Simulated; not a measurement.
# 5-layer 1T-CaBr2 (AA) in a perpendicular field, part 3 of 3

What dipole does a perpendicular field induce in the 5-layer 1T-CaBr2 (AA), and does the gap follow? A positive field points along +c.

Plane-wave DFT, PBE-D3(BJ), built-in PAW.

So far, gap along the path (eV): step 3 (single point, field 0, start network) 4.50; step 4 (field 0.1 V/Å) 3.99; step 5 (field -0.1 V/Å) 3.99; step 6 (field 0.2 V/Å) 3.23.

### Step 7. Atoms held, field 0.3 V/Å

Contents of input.yaml:

```yaml
crystal:
  lattice:
    - [4.2132122684, 0.0, 0.0]
    - [-2.1066061342, 3.648748856, 0.0]
    - [0.0, 0.0, 46.1536815072]
  atoms:
    - { symbol: Br, position: [0.6666666667, 0.3333333333, 0.1950006956] }
    - { symbol: Ca, position: [0.0, 0.0, 0.2292102046] }
    - { symbol: Br, position: [0.3333333333, 0.6666666667, 0.2632593366] }
    - { symbol: Br, position: [0.6666666667, 0.3333333333, 0.3307043889] }
    - { symbol: Ca, position: [0.0, 0.0, 0.3647079204] }
    - { symbol: Br, position: [0.3333333333, 0.6666666667, 0.3987114648] }
    - { symbol: Br, position: [0.6666666667, 0.3333333333, 0.4659942696] }
    - { symbol: Ca, position: [0.0, 0.0, 0.5] }
    - { symbol: Br, position: [0.3333333333, 0.6666666667, 0.5340057304] }
    - { symbol: Br, position: [0.6666666667, 0.3333333333, 0.6012885352] }
    - { symbol: Ca, position: [0.0, 0.0, 0.6352920796] }
    - { symbol: Br, position: [0.3333333333, 0.6666666667, 0.6692956111] }
    - { symbol: Br, position: [0.6666666667, 0.3333333333, 0.7367406634] }
    - { symbol: Ca, position: [0.0, 0.0, 0.7707897954] }
    - { symbol: Br, position: [0.3333333333, 0.6666666667, 0.8049993044] }
kpoints:
  mp_grid: { grid: [12, 12, 1] }
  band_path:
    path: [[0, 0, 0], [0.5, 0, 0], [0.33333333, 0.33333333, 0], [0, 0, 0]]
    npoints: 16
hamiltonian:
  xc: pbe
  dispersion: d3bj
scf:
  occupations: { method: fermi_dirac, width: 0.02585 }
  convergence: { dr2_threshold: 1.0e-10 }
efield:
  axis: 3
  dipole_correction: true
  ramp_position: 0.97
  ramp_width: 0.06
  amplitude: 0.3
output:
  write_potential: true
  write_density: true
  volumetric_format: npy
```

Command:

```console
dft run input.yaml --threads 4 --pin off --max-ram 16384MiB --backend cpu --events-out ev --progress --plain --runs-dir out
```

Numbers of over 12 decimals in the logs are rounded to 6 here.

The log of the run:

```text
[...]
Crystal: 15 atoms, lattice volume = 709.518 Å³
Basis set: ecut = 420 eV, 13757 PW (Γ)
Bands: 75, of which v1, the nominal top of the filled ones, is band 60 counted from 1 (59 counted from 0)
Symmetry: 6 space group operations
k-points: 19 of 144 (time reversal used)
[...]
k-point 0: bands = [... 56 lower, -0.4622, 0.1312, 0.1812, 0.1812, 2.9815, 3.4168, 3.4168, 3.6530, ... 11 higher]
  k-point 1: bands = [... 56 lower, -0.4414, 0.0246, 0.1447, 0.1775, 3.1516, 3.3683, 3.4918, 3.7080, ... 11 higher]
  k-point 2: bands = [... 56 lower, -0.4653, -0.2389, 0.0484, 0.1812, 3.1264, 3.6616, 3.6933, 3.7474, ... 11 higher]
  k-point 18: bands = [... 56 lower, -0.8290, -0.5888, -0.4153, -0.2680, 3.7080, 3.8663, 3.8717, 4.3225, ... 11 higher]
[key lines of the parts left out:]
SCF converged after 11 iterations
Free energy (F): -36950.473061 eV
Fermi energy:    1.423258 eV
Dipole field:    D = 0.136214 V/Å  (p = 0.534102 e·Å, saw-weighted, corrected)
```

Run time: 1.7 min. Hardware: 4 threads of Arm Neoverse V1, shared host; peak memory 2.2 GiB; 6.9 min of CPU time.

The dipole is 0.534 e·Å, and the gap 2.431 eV.

### Step 8. Response, atoms held

This step: plane-wave DFT, PBE-D3(BJ), built-in PAW; response to a field along the normal, atoms held.

The dipoles give the slope, and the difference of two potentials shows where the field is screened.

Numbers from this step:

```
equivalent conductor thickness p/(ε₀AE) : 20.95 Å
distance between the outer atoms        : 28.15 Å
```

Table of dipole of the cell by applied field:

| applied field (V/Å) | dipole of the cell (e·Å) |
| --- | --- |
| -0.100 | -0.178 |
| 0.000 | 0 |
| 0.100 | 0.178 |
| 0.200 | 0.356 |
| 0.300 | 0.534 |

The local field over applied field oscillates, so the rows of the table below give means over windows of 6.2 Å about each position, cut where the curve ends. Its maxima inside the range that stand out by 2 % of the span (Å: value): 13.7: 0.454, 19.9: 0.452, 26.2: 0.452, 32.5: 0.454. Its minima: 10.5: 0.246, 16.9: 0.247, 23.1: 0.247, 29.3: 0.247, 35.8: 0.246.

Local field over the applied field, running mean. From the potentials at -0.1 and 0.1 V/Å; running mean over 2.8 Å. The local field over applied field by z; means over each step:

| z (Å) | local field over applied field |
| --- | --- |
| 7.14 | 0.696 |
| 13.34 | 0.334 |
| 19.54 | 0.333 |
| 25.74 | 0.333 |
| 31.94 | 0.334 |
| 38.14 | 0.590 |

The induced electron density oscillates, so the rows of the table below give means over windows of 3.17 Å about each position, cut where the curve ends. Its maxima inside the range that stand out by 2 % of the span (Å: e/Å³ per V/Å): 7.9: 0.00331, 11.2: 0.00133, 14.4: 0.00290, 17.5: 0.00130, 20.6: 0.00288, 23.8: 0.00129, 27.0: 0.00285, 30.0: 0.00131, 33.2: 0.00290, 36.2: 0.00138. Its minima: 10.0: -0.00138, 13.0: -0.00290, 16.2: -0.00131, 19.2: -0.00285, 22.4: -0.00129, 25.5: -0.00288, 28.6: -0.00125, 31.7: -0.00290, 34.9: -0.00133, 38.1: -0.00342.

Electrons, planar mean, per unit field. Table of induced electron density by z; means over each step:

z (Å), induced electron density (e/Å³ per V/Å) and a bar from the least value:
```
     5.62    0.00019 ##################
     8.79    0.00097 ##############################
    11.96   -0.00059 ######
    15.13    0.00058 ########################
    18.30   -0.00059 ######
    21.47    0.00058 ########################
    24.64   -0.00059 ######
    27.81    0.00059 ########################
    30.98   -0.00058 ######
    34.15    0.00058 ########################
    37.32   -0.00095 
    40.49   -0.00025 ###########
```

The smaller of the gaps on the path and on the k-mesh, counted as 0 under 0.03 eV; in a wide-gap layer a fall can come from a state in the tilted vacuum. Gap against applied field:

| applied field (V/Å) | gap (eV) |
| --- | --- |
| -0.100 | 3.99 |
| 0.000 | 4.50 |
| 0.100 | 3.99 |
| 0.200 | 3.23 |
| 0.300 | 2.43 |

By hand: between -0.1 and 0.1 V/Å the dipole changes by 0.3560 e·Å, a slope of 1.780 e·Å²/V. A perfect conductor of thickness t has p = ε₀AEt, so t = 180.95 × 1.780 / 15.373 = 20.95 Å (e/ε₀ = 180.95 V·Å, A in Å²).

The induced dipole is that of a conductor 20.95 Å thick.

### Step 9. What came out

| Item | Value |
| --- | --- |
| gap without field | 4.50 eV |
| ionisation energy, upper face | 7.25 eV |
| electron affinity, upper face | 2.75 eV |
| equivalent conductor thickness, atoms held | 21.0 Å |

In words: The induced dipole equals that of a perfect conductor 20.95 Å thick, while the outer atoms lie 28.15 Å apart; an out-of-plane ε follows only once a thickness t is chosen, by 1 − 1/ε = 20.95 Å / t. The gap goes from 4.50 eV to 2.43 eV at 0.3 V/Å. In a field the lowest empty level of a wide-gap layer can be a state in the vacuum, whose place depends on the cell. With the field reversed the gap is 3.99 eV at -0.1 V/Å. Semilocal functionals give gaps that are too small, and excitons are not included. Spin-orbit coupling is left out.

[Logs are printed without paths, hosts, clocks, repeated set-up lines and the standing remarks that a program may print on its own settings, such as how far it seeks lower states.]

[Hosts, paths, dates, database ids (printed as entryN), source tags and the programs' standing remarks are cut or masked in the printed files.]

[Maps of the electrostatic potential energy from the program leave out the sawtooth potential of an applied field or a dipole correction, so their vacuum need not be flat; planar profiles and work functions include it.]
